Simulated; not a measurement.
# SnGe (honeycomb monolayer): the gap up the ladder of methods

What gap does each level of theory give for SnGe (honeycomb monolayer), and in what time?

Main program and level: unnamed code; density functionals, hybrids and G0W0, plane waves, PAW.

## Step 1: Set-up

The cell holds 2 atoms: 1 Sn and 1 Ge. Cell: a = 4.302 Å, b = 4.302 Å, c = 24.700 Å, α = 90.0°, β = 90.0°, γ = 120.0°. Vacuum lies along c.

The structure was relaxed with PBEsol. The runs that relaxed it are not among those shown. The Coulomb interaction is cut off across the vacuum.

The logs state that the PAW files were generated under PBE.

## Step 2: PBEsol on the 6×6×1 mesh

Levels along a band path and on the mesh show where this functional puts the band edges.

This step: DFT, PBEsol, plane waves, PAW; PAW set soft_1.

Contents of input.yaml:

```yaml
crystal:
  lattice:
    - [4.3015682182, 0.0, 0.0]
    - [-2.1507841091, 3.725267353, 0.0]
    - [0.0, 0.0, 24.7]
  atoms:
    - { symbol: Sn, position: [0.3333333333, 0.6666666667, 0.484847451] }
    - { symbol: Ge, position: [0.6666666667, 0.3333333333, 0.515152549] }
  periodic: [true, true, false]
kpoints:
  mp_grid: { grid: [6, 6, 1] }
  band_path:
    path:
      - [0, 0, 0]
      - [0.5, 0, 0]
      - [0.3333333333333, 0.3333333333333, 0]
      - [0, 0, 0]
    npoints: 10
hamiltonian:
  xc: pbesol
  pseudopotentials: { kind: paw, paw: { folder: soft_1 }, xc_functional: pbe }
scf:
  occupations: { method: fermi_dirac, width: 0.02 }
  n_extra_bands: 4
output:
  eigenvalues: true
  write_density: true
  write_potential: true
  elf: true
  volumetric_format: npy
```

Started as:

```console
$ dft run input.yaml --threads 8 --pin off --max-ram 17510MiB --backend cpu --events-out ev --progress --plain --runs-dir out
```

Numbers of over 12 decimals in the logs are rounded to 6 here.

Log:

```text
scf.n_extra_bands = 4 over 14 filled bands (N_el = 28.0): the run solves 18 bands
Engine: dft, aarch64-unknown-linux-gnu
Pseudopotentials: kind: paw
Pseudopotential: Sn, paw, valence charge 14, recommended cutoff 420 eV (normal), soft_1/Sn.paw
Pseudopotential: Ge, paw, valence charge 14, recommended cutoff 420 eV (normal), soft_1/Ge.paw
Functional definition: PBEsol
  exchange = pbesol_x
  correlation = pbesol_c
Crystal: 2 atoms, lattice volume = 395.805 Å³
Basis set: ecut = 420 eV, 7673 PW (Γ)
Bands: 18, of which v1, the nominal top of the filled ones, is band 14 counted from 1 (13 counted from 0)
Symmetry: 6 space group operations
Space group: P3m1 (ITA 156), of the structure as read, at distance tolerance 7.3e-5 Å
k-points: 7 of 36 (time reversal used)
Non-local potential: Sn, projectors of the file, l = 0: 2, l = 1: 2, l = 2: 2, l = 3: 1
Non-local potential: Ge, projectors of the file, l = 0: 2, l = 1: 2, l = 2: 3, l = 3: 1
PAW form: soft (Blöchl's): semilocal exchange-correlation on the pseudo side does not see the compensation charge
PAW frozen core: Sn, regenerated for the run's functional, and the local potential with it (the file was generated under x = pbe(κ = 0.804, μ = 0.219515), c = pbe(β = 0.066725))
PAW frozen core: Ge, regenerated for the run's functional, and the local potential with it (the file was generated under x = pbe(κ = 0.804, μ = 0.219515), c = pbe(β = 0.066725))
PAW one-centre angular grid: Sn, 590 points (default); XC on 64 Gauss nodes
PAW one-centre angular grid: Ge, 590 points (default); XC on 64 Gauss nodes
Initial density: superposition of atomic densities (neutral atoms: chi_scale 0, normalization atom)
Initial wavefunctions: pseudopotential atomic-orbital guess
Functional: x = pbesol(κ = 0.804, μ = 0.123457), c = pbesol(β = 0.046)
iter 1 solved again at ethr=2.79e-3 eV; its pass at ethr=3.10e-3 eV (dr2=7.80e-1 eV) is discarded
SCF iter   1: F=—  HF=-10202.365885 eV  |F-HF|=—  |Δ(HF+E_count)|=         —  Δρ=1.06e-2  dr2=7.92e-1  ethr=2.79e-3  ⟨swp⟩=1.0  Hψ=1117  notcnv=0
preconditioner: auto → Resta (q_TF=auto, 1.755 Å⁻¹)  ε∞=1.4  [insulator: Δε(μ)=0.354 eV  Ē_g=8.114 eV  σ=0.020 eV  W_gap=1.00  n_scr=30 (ndim 8)  ℏωp=5.3 eV  f_vac=0.777  D(μ)=0.00/eV (n_scr^D=0)  ε∞_Penn≈1.4  vacuum switching on, ρ_ref=4.8e-3 e/Å³]
SCF iter   2: F=—  HF=-10202.211219 eV  |F-HF|=—  |Δ(HF+E_count)|=   1.55e-1  Δρ=5.62e-3  dr2=3.74e-1  ethr=2.79e-3  ⟨swp⟩=4.1  Hψ=282  notcnv=0
preconditioner: auto → LDOS  [metal: Δε(μ)=0.022 eV  Ē_g=7.881 eV  σ=0.020 eV  W_gap=0.27  n_scr=30 (ndim 8)  ℏωp=5.3 eV  f_vac=0.783  D(μ)=2.58/eV (n_scr^D=8)  β→1.0]
SCF iter   3: F=—  HF=-10202.149654 eV  |F-HF|=—  |Δ(HF+E_count)|=   6.16e-2  Δρ=1.87e-3  dr2=3.51e-2  ethr=1.34e-3  ⟨swp⟩=3.0  Hψ=211  notcnv=0
SCF iter   4: F=—  HF=-10202.149204 eV  |F-HF|=—  |Δ(HF+E_count)|=   4.50e-4  Δρ=4.75e-4  dr2=7.97e-4  ethr=1.25e-4  ⟨swp⟩=5.0  Hψ=309  notcnv=0
SCF iter   5: F=—  HF=-10202.149298 eV  |F-HF|=—  |Δ(HF+E_count)|=   9.43e-5  Δρ=2.36e-4  dr2=2.02e-4  ethr=2.85e-6  ⟨swp⟩=3.1  Hψ=310  notcnv=0
SCF iter   6: F=—  HF=-10202.149163 eV  |F-HF|=—  |Δ(HF+E_count)|=   1.35e-4  Δρ=9.17e-5  dr2=3.91e-5  ethr=7.21e-7  ⟨swp⟩=2.6  Hψ=259  notcnv=0
SCF iter   7: F=—  HF=-10202.149104 eV  |F-HF|=—  |Δ(HF+E_count)|=   5.95e-5  Δρ=1.89e-5  dr2=2.28e-6  ethr=1.40e-7  ⟨swp⟩=2.6  Hψ=247  notcnv=0
SCF iter   8: F=—  HF=-10202.149104 eV  |F-HF|=—  |Δ(HF+E_count)|=   1.16e-7  Δρ=4.86e-6  dr2=1.75e-7  ethr=8.15e-9  ⟨swp⟩=2.7  Hψ=248  notcnv=0
SCF iter   9: F=-10202.149104 eV  HF=-10202.149104 eV  |F-HF|=1.21e-9  |Δ(HF+E_count)|=   4.45e-8  Δρ=9.46e-7  dr2=4.81e-9  ethr=3.57e-10  ⟨swp⟩=7.4  Hψ=515  notcnv=0
SCF 1 converged in 9 iterations: F = -10202.149104 eV  dr2 = 4.81e-9
[...]
NSCF: frozen V_eff on 31 k-points
WARN: The output density's exchange-correlation potential varies sharply where the density is thin. Do not read a vacuum level from v_tot or v_xc, or from such a field of the output density. On a cell that repeats whose density bears no net charge and no dipole along the vacuum's axis use v_es (v_loc + v_h of the components); under efield.dipole_correction with no amplitude use v_es + v_field, which holds any externa [...]
SCF converged after 9 iterations
Free energy (F): -10202.149104 eV
Harris-Foulkes:  -10202.149104 eV  (|F-HF|=1.21e-9)
Internal energy: -10202.148919 eV  (E = F + TS)
E sigma→0 (E₀):  -10202.149011 eV
Entropy (-TS):   -0.000185 eV (-0.093 meV/atom)
Fermi energy:    -4.402130 eV
--- Per-component energies (eV) ---
  E_band       = -614.131461
  E_kinetic    = 259.474601
  E_local      = -27592.190780  (includes V_loc(G=0)·N_el)
  E_nonlocal   = 364.310827
  E_hartree    = 13554.445163
  E_xc         = -194.388648
  E_vxc        = -143.527960  (∫ρ·V_xc dr)
  E_paw        = -6265.946302  (= ΣΔE_a)
  E_vpaw       = -611.086609  (= ΣTr[D̂ρ^β])
  E_aug_tail   = 0.000309  (compensation charges beyond the density's cutoff)
  E_ewald      = 9670.943134
  E_core_change = 1.202777  (= ΣΔE_core)
  E_smearing   = -0.000185  (= −TS)
  E_closure    = 0.000000  (closes the sum)
  Σ components = -10202.149104   (vs F -10202.149104, Δ=0.00e0)
--- Band table (eV; the first three rows and the last of 7) ---
  k-point 0: bands = [... 10 lower, -14.8112, -7.7138, -4.7078, -4.7078, -4.0230, -2.1571, -0.7435, -0.7435]
  k-point 1: bands = [... 10 lower, -14.5394, -8.1461, -6.2083, -5.1978, -2.6422, -2.1067, -0.6544, 0.0925]
  k-point 2: bands = [... 10 lower, -13.7690, -9.9229, -6.0210, -5.8827, -3.1609, -2.4539, 0.0001, 0.9666]
  k-point 6: bands = [... 10 lower, -12.4489, -11.5683, -7.7224, -4.5012, -4.3030, -0.3598, 1.1202, 1.1802]
```

Run time: 2.4 s. Hardware: 8 threads of Arm Neoverse V2, shared host; peak memory 0.64 GiB.

Numbers from this step:

```yaml
filled_bands: 14
gap: 0.1982 eV
valence_top_at: K
conduction_bottom_at: K
least_direct_gap: 0.1982 eV
cell_height: 24.7 Å
thickness_between_outer_atoms: 0.7485 Å
ionisation_potential_top_face: 4.649 eV
electron_affinity_top_face: 4.451 eV
```

Over mesh and path the gap is 0.198 eV, direct, at k = (0.333, 0.333, 0.000). The program's warnings for this run: xc potential rough in thin density.

## Step 3: PBEsol+SOC on the 6×6×1 mesh

This run has two-component orbitals with spin-orbit coupling.

This step: DFT, PBEsol with spin-orbit coupling, plane waves, PAW; PAW set soft_1.

Changes to input.yaml since step 2:

```diff
@@ -20,6 +20,9 @@
   xc: pbesol
-  pseudopotentials: { kind: paw, paw: { folder: soft_1 }, xc_functional: pbe }
+  pseudopotentials: { kind: paw_fr, paw: { folder: soft_1 }, xc_functional: pbe }
 scf:
   occupations: { method: fermi_dirac, width: 0.02 }
-  n_extra_bands: 4
+  n_extra_bands: 8
+magnetization:
+  noncollinear: true
+  spin_orbit: true
 output:
```

Log:

```text
[...]
non-collinear run that drives no moment, with spin-orbit: no starting moment large enough to seed its density (crystal.atoms[].spin), no starting occupations that ask for one, no magnetisation constraint and no magnetic field, so the semilocal B_xc is pinned to zero
Crystal: 2 atoms, lattice volume = 395.805 Å³
Basis set: ecut = 420 eV, 7673 PW (Γ)
Bands: 36, of which v1, the nominal top of the filled ones, is band 28 counted from 1 (27 counted from 0)
Symmetry: 6 space group operations + 6 with time reversal
[...]
k-points: 7 of 36 (time reversal used)
Projection manifold: j_resolved (fully-relativistic pseudo-atomic orbitals)
[...]
SCF iter   1: F=—  HF=-10204.559940 eV  |F-HF|=—  |Δ(HF+E_count)|=         —  Δρ=1.05e-2  dr2=7.79e-1  dr2_m=0.00e0 (ungated)  ethr=2.72e-3  |M|=0.00e0 ∫|m|=0.00e0 μB  |m|>n=0.0e0 m-floor=0.0e0 τ_xc=0.0e0  β_m=0.30  ⟨swp⟩=1.3  Hψ=2213  notcnv=0
[...]
SCF converged after 8 iterations
Magnetization: |M| = 0.0000 μB,  M = (+0.0000, +0.0000, +0.0000) μB
Absolute magnetization: 0.0000 μB (∫|m|)
  site 0: m = (+0.0000, +0.0000, +0.0000) μB, |m| = 0.0000 μB  (R = 1.07 Å)
  site 1: m = (+0.0000, +0.0000, +0.0000) μB, |m| = 0.0000 μB  (R = 1.07 Å)
Free energy (F): -10204.346613 eV
[...]
Internal energy: -10204.346392 eV  (E = F + TS)
E sigma→0 (E₀):  -10204.346503 eV
Entropy (-TS):   -0.000221 eV (-0.111 meV/atom)
Fermi energy:    -4.396215 eV
[...]
--- Band table (eV; the first three rows and the last of 7) ---
  k-point 0: bands = [... 24 lower, -4.8859, -4.8859, -4.5580, -4.5580, -4.0221, -4.0221, -2.1522, -2.1522, ... 4 higher]
  k-point 1: bands = [... 24 lower, -6.2787, -6.1695, -5.2142, -5.1951, -2.6559, -2.6489, -2.1372, -2.0679, ... 4 higher]
  k-point 2: bands = [... 24 lower, -6.1043, -5.9968, -5.8972, -5.8470, -3.2002, -3.1257, -2.4648, -2.4410, ... 4 higher]
  k-point 6: bands = [... 24 lower, -7.7915, -7.6727, -4.5504, -4.4764, -4.3108, -4.2895, -0.3684, -0.3468, ... 4 higher]
  ° read free of the cell's end (the report's vacuum.weakly_bound_levels)
```

It took 12 s on 8 threads; peak memory 1.7 GiB.

Numbers from this step:

| Property | Result |
| --- | --- |
| filled bands | 28 |
| gap | 0.1656 eV |
| valence top at | K |
| conduction bottom at | K |
| least direct gap | 0.1656 eV |
| cell height | 24.7 Å |
| thickness between outer atoms | 0.7485 Å |
| ionisation potential (top face) | 4.620 eV |
| electron affinity (top face) | 4.455 eV |

Over mesh and path the gap is 0.166 eV, direct, at k = (0.333, 0.333, 0.000). PBEsol+SOC against PBEsol: 0.166 − 0.198 = −0.032 eV, with the same mesh, set of files (read in its fully relativistic form for the spin-orbit run) and cutoff, and both edges at the same k points. The program's warnings for this run: xc potential rough in thin density.

## Step 4: r2SCAN on the 6×6×1 mesh

r2SCAN is a meta-GGA: it depends on the kinetic-energy density as well as on the density and its gradient.

This step: DFT, r2SCAN, plane waves, PAW; PAW set soft_1.

Contents of input.yaml:

```yaml
crystal:
  lattice:
    - [4.3015682182, 0.0, 0.0]
    - [-2.1507841091, 3.725267353, 0.0]
    - [0.0, 0.0, 24.7]
  atoms:
    - { symbol: Sn, position: [0.3333333333, 0.6666666667, 0.484847451] }
    - { symbol: Ge, position: [0.6666666667, 0.3333333333, 0.515152549] }
  periodic: [true, true, false]
kpoints:
  mp_grid: { grid: [6, 6, 1] }
  band_path:
    path: [[0.0, 0.0, 0.0], [0.5, 0.0, 0.0], [0.3333333333, 0.3333333333, 0.0]]
    npoints: 1
hamiltonian:
  xc: r2scan
  pseudopotentials: { kind: paw, paw: { folder: soft_1 } }
scf:
  occupations: { method: fixed }
  n_extra_bands: 4
output:
  eigenvalues: true
```

Log:

```text
[...]
Crystal: 2 atoms, lattice volume = 395.805 Å³
Basis set: ecut = 500 eV, 10069 PW (Γ), exchange–correlation on 128×128×768 points (64 copies of the dense FFT grid, shifted against one another)
Bands: 18, of which v1, the nominal top of the filled ones, is band 14 counted from 1 (13 counted from 0)
Symmetry: 6 space group operations
[...]
k-points: 7 of 36 (time reversal used)
[...]
Fermi energy:    -4.592817 eV
[...]
--- Band table (eV; the first three rows and the last of 7) ---
  k-point 0: bands = [... 10 lower, -15.3171, -7.8893, -4.8379, -4.8379, -3.7449, -2.0123, -0.5695, -0.5695]
  k-point 1: bands = [... 10 lower, -15.0310, -8.2871, -6.3651, -5.3475, -2.4384, -1.9568, -0.3738, 0.2870]
  k-point 2: bands = [... 10 lower, -14.2207, -10.1461, -6.1755, -6.0650, -3.0617, -2.2694, 0.3078, 1.2009]
  k-point 6: bands = [... 10 lower, -12.8503, -11.8582, -7.9358, -4.5928, -4.3472, -0.1025, 1.4886, 1.5896]
[key lines of the parts left out:]
SCF converged after 8 iterations
Free energy (F): -10340.426610 eV
```

Elapsed: 3.3 s, on 8 threads; peak memory 1.3 GiB; 22 s of CPU time.

Numbers from this step:

| Property | Result |
| --- | --- |
| gap | 0.2456 eV |
| valence top at | K |
| conduction bottom at | K |
| least direct gap | 0.2456 eV |
| ionisation potential (top face) | 4.767 eV |
| electron affinity (top face) | 4.522 eV |

Over mesh and listed points the gap is 0.246 eV, direct, at k = (0.333, 0.333, 0.000). r2SCAN against PBEsol: 0.246 − 0.198 = +0.048 eV. The runs also differ in plane-wave cutoff (420 eV and 500 eV) and occupations, so how much of this comes from the functional alone is not known.

## Step 5: HSE06 on the 3×3×1 mesh

HSE06 mixes in a quarter of exact exchange at short range.

This step: DFT, HSE06, plane waves, PAW; PAW set soft_1.

Changes to input.yaml since step 4:

```diff
@@ -10,3 +10,3 @@
 kpoints:
-  mp_grid: { grid: [6, 6, 1] }
+  mp_grid: { grid: [3, 3, 1] }
   band_path:
@@ -15,3 +15,3 @@
 hamiltonian:
-  xc: r2scan
+  xc: hse06
   pseudopotentials: { kind: paw, paw: { folder: soft_1 } }
@@ -20,2 +20,3 @@
   n_extra_bands: 4
+  convergence: { dr2_threshold: 1.0e-10 }
 output:
```

Log:

```text
[...]
davidson cushion auto → on  (no smearing: the cushion is to keep the highest requested band from converging to the state above it; pin scf.eigensolver.cushion to override)
Crystal: 2 atoms, lattice volume = 395.805 Å³
Basis set: ecut = 420 eV, 7673 PW (Γ)
Bands: 18, of which v1, the nominal top of the filled ones, is band 14 counted from 1 (13 counted from 0)
Symmetry: 6 space group operations
[...]
k-points: 3 of 9 (time reversal used)
[...]
Internal energy: -10322.683914 eV  (E = F + TS)
E sigma→0 (E₀):  -10322.683914 eV
Fermi energy:    -4.499385 eV
[...]
--- Band table (eV) ---
  k-point 0: bands = [... 10 lower, -16.0019, -8.0881, -4.9945, -4.9945, -3.4541, -1.9224, -0.2387, -0.2375]
  k-point 1: bands = [... 10 lower, -14.8315, -10.5193, -6.2487, -6.2268, -2.7893, -2.0127, 0.1470, 0.9968]
  k-point 2: bands = [... 10 lower, -13.3108, -12.4171, -8.1731, -4.4994, -4.1478, -0.0158, 1.6700, 1.9005]
  the weakly bound empty levels are not read free of the cell's end (exact_exchange)
[key lines of the parts left out:]
Free energy (F): -10322.683914 eV
```

It took 14 s on 8 threads; peak memory 0.98 GiB.

Numbers from this step:

```yaml
gap: 0.3516 eV
valence_top_at: K
conduction_bottom_at: K
least_direct_gap: 0.3516 eV
ionisation_potential_top_face: 4.788 eV
electron_affinity_top_face: 4.437 eV
exact_exchange_fraction: 0.25
```

Over mesh and listed points the gap is 0.352 eV, direct, at k = (0.333, 0.333, 0.000). HSE06 against r2SCAN: 0.352 − 0.246 = +0.106 eV. The runs also differ in mesh (6×6×1 and 3×3×1) and plane-wave cutoff (500 eV and 420 eV), so how much of this comes from the functional alone is not known.

## Step 6: PBE0 on the 3×3×1 mesh

PBE0 mixes in a quarter of exact exchange at all distances.

This step: DFT, PBE0, plane waves, PAW; PAW set soft_1.

Changes to input.yaml since step 5:

```diff
@@ -15,3 +15,3 @@
 hamiltonian:
-  xc: hse06
+  xc: pbe0
   pseudopotentials: { kind: paw, paw: { folder: soft_1 } }
@@ -20,4 +20,7 @@
   n_extra_bands: 4
-  convergence: { dr2_threshold: 1.0e-10 }
 output:
   eigenvalues: true
+  write_density: true
+  write_potential: true
+  elf: true
+  volumetric_format: npy
```

Log:

```text
[...]
Crystal: 2 atoms, lattice volume = 395.805 Å³
Basis set: ecut = 420 eV, 7673 PW (Γ)
Bands: 18, of which v1, the nominal top of the filled ones, is band 14 counted from 1 (13 counted from 0)
Symmetry: 6 space group operations
[...]
k-points: 3 of 9 (time reversal used)
[...]
Internal energy: -10321.915962 eV  (E = F + TS)
E sigma→0 (E₀):  -10321.915962 eV
Fermi energy:    -4.817822 eV
[...]
--- Band table (eV) ---
  k-point 0: bands = [... 10 lower, -16.4394, -8.5131, -5.3530, -5.3530, -3.1171, -1.5884, -0.0982, 0.1266]
  k-point 1: bands = [... 10 lower, -15.2669, -10.9277, -6.6197, -6.5878, -2.4554, -1.6684, 0.4363, 1.1689]
  k-point 2: bands = [... 10 lower, -13.7424, -12.8409, -8.5579, -4.8178, -3.8454, 0.3281, 2.0088, 2.2773]
  the weakly bound empty levels are not read free of the cell's end (exact_exchange)
[key lines of the parts left out:]
Free energy (F): -10321.915962 eV
```

Run time: 14 s. Hardware: 8 threads; peak memory 0.98 GiB; 78 s of CPU time.

Numbers from this step:

```yaml
gap: 0.9724 eV
valence_top_at: K
conduction_bottom_at: K
least_direct_gap: 0.9724 eV
ionisation_potential_top_face: 5.111 eV
electron_affinity_top_face: 4.139 eV
exact_exchange_fraction: 0.25
```

Over mesh and listed points the gap is 0.972 eV, direct, at k = (0.333, 0.333, 0.000). PBE0 against HSE06: 0.972 − 0.352 = +0.620 eV, with the same mesh, files and cutoff, and both edges at the same k points. The program's warnings for this run: xc potential rough in thin density.

## Step 7: G0W0@PBEsol, 6×6×1 mesh, 767 empty bands, screening to 90 eV, PAW set soft_1 files

G0W0 replaces the xc potential by a self-energy built once from the orbitals of the start. Levels are corrected in the window of bands that the input names, at points of the mesh.

This step: G0W0 on PBEsol, plane waves, PAW; PAW set soft_1.

Contents of input.yaml:

```yaml
crystal:
  lattice:
    - [4.3015682182, 0.0, 0.0]
    - [-2.1507841091, 3.725267353, 0.0]
    - [0.0, 0.0, 24.7]
  atoms:
    - { symbol: Sn, position: [0.3333333333, 0.6666666667, 0.484847451] }
    - { symbol: Ge, position: [0.6666666667, 0.3333333333, 0.515152549] }
  periodic: [true, true, false]
kpoints:
  mp_grid: { grid: [6, 6, 1] }
hamiltonian:
  xc: pbesol
  pseudopotentials: { kind: paw, paw: { folder: soft_1 }, xc_functional: pbe }
scf:
  occupations: { method: fixed }
  convergence: { dr2_threshold: 1.0e-10 }
gw:
  n_empty_bands: 767
  ecut_chi: 90.0
  qp_bands: [v2, c2]
  qp_kpoints: band_edges
  screening: { model: contour_deformation }
```

Log:

```text
[...]
Crystal: 2 atoms, lattice volume = 395.805 Å³
Basis set: ecut = 420 eV, 7673 PW (Γ)
Bands: 18, of which v1, the nominal top of the filled ones, is band 14 counted from 1 (13 counted from 0)
Symmetry: 6 space group operations
[...]
k-points: 7 of 36 (time reversal used)
[...]
1    16     -2.1066    -5.3620    -3.6948    -8.9210  0.5444    -2.2375    -2.2424  root ?
[...]
6    13     -7.7222   -13.8866     2.4474   -11.3481  0.4784    -7.8159    -7.8134  root ?
     6    14     -4.5008   -11.0925    -0.0472   -11.0152  0.5612    -4.6305    -4.6253  root ?
     6    15     -4.3032    -8.3448    -2.4864   -10.7467  0.5675    -4.3855    -4.3877  root ?
     6    16     -0.3598    -3.9166    -3.7486    -7.5417  0.5970    -0.4781    -0.4833  root ?
[key lines of the parts left out:]
SCF converged after 10 iterations
Free energy (F): -10202.149072 eV
Fermi energy:    -4.500768 eV
```

Elapsed: 6.4 min, on 8 threads; peak memory 14 GiB.

This step gave:

| Item | Value |
| --- | --- |
| bands summed | 781 |
| plane waves in the screening matrix | 777 |
| G0W0 gap over the corrected points | 0.2376 eV |
| k of the valence top | 0.3333, 0.3333, 0 |
| k of the conduction bottom | 0.3333, 0.3333, 0 |
| starting gap on the mesh | 0.1975 eV |
| Z at the valence top | 0.5612 |
| Z at the conduction bottom | 0.5675 |
| least direct G0W0 gap over the corrected points | 0.2376 eV |

Over 6 of 7 irreducible mesh points the G0W0 gap is 0.238 eV, direct, at k = (0.333, 0.333, 0.000). The PBEsol gap of this run on the mesh is 0.198 eV. The two states that bound the G0W0 gap lie that far apart at the start, so the correction of the gap is 0.238 − 0.198 = +0.040 eV. The program marks 24 of the 24 corrected levels as in doubt (Z under floor), among them the valence top and conduction bottom.

(Part 1 of 2 ends here.)

[Paths, hosts, dates, memory and timing lines, banners, echoed tables and standing remarks are left out of the program output.]

[Logs are printed without paths, hosts, clocks, repeated set-up lines and the standing remarks that a program may print on its own settings, such as how far it seeks lower states.]

[Runs of the session that timed out or met a known fault of the program may be left out.]

[Cells called generated may have been cut or substituted from an entry of the Crystallography Open Database or the Materials Project.]

[Hosts, paths, dates, database ids (printed as entryN), source tags and the programs' standing remarks are cut or masked in the printed files.]
